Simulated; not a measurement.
# Calculated records

## CdTe(111) slab, H on both faces (54 atoms): cheaper and dearer calculations compared

The cell holds 54 atoms: 18 Cd, 18 Te and 18 H. Its edges and angles: a = 13.748 Å, b = 13.748 Å, c = 20.037 Å, α = 90.0°, β = 90.0°, γ = 120.0°. It derives from CdTe (zinc-blende). zinc-blende CdTe (a = 6.481 A), (111) slab of 4 atomic planes, 3 x 3 surface cells, H on the broken bonds of both faces, 12 A of vacuum; displaced by a Gaussian of 0.02 A. Regions: slab, 36 atoms (18 Cd and 18 Te); hydrogen, 18 atoms (18 H). Vacuum lies along c.

| Item | Value |
| --- | --- |
| method | Kohn-Sham DFT, PBE, PAW (set soft_2, large core), plane waves (and 3 further levels or steps) |
| program | unnamed code |
| settings of one run | cutoff 420 eV, 1×1×1 k-mesh, Fermi-Dirac occupations, smearing width 0.05 eV |
| cost | 8 runs, 7.8 min in all on 4 threads of AMD EPYC 9R45, shared host (the runs of this entry) |
| notes | One k-point samples the zone, so gaps and level spacings can miss the band edges. The program’s warnings: datasets by core and xc potential rough in thin density. The geometry was built by rule, was displaced at random and isn’t relaxed at this level: its force components are 0.42 eV/Å r.m.s. Spin–orbit coupling is left out, which matters for the levels of the heavy elements. |
| free energy per atom | -4405.0339 eV/atom |
| r.m.s. force component | 0.4183 eV/Å |
| spacing of highest filled and lowest empty level | 0.7914 eV |
| wall time of the 8 DFT runs | 7.8 min |

Tightening the reference moves its forces by 0.35 % with a cutoff of 500 eV and 5.6 % with cutting off the images along the normal, so it isn't converged in the treatment of images. No finished run tests a denser k-mesh on its own, so convergence there is open. Of the other numerical variants, cutoff 250 eV (15 %) lies over 1 %. The change to functional RPBE moves the forces by 48 meV/Å r.m.s. (11 %). Left aside here: functional r2SCAN (small core, 500 eV) (97 meV/Å) and functional LDA (small core) (110 meV/Å).

[Hosts, paths, dates, database ids (printed as entryN), source tags and the programs' standing remarks are cut or masked in the printed files.]
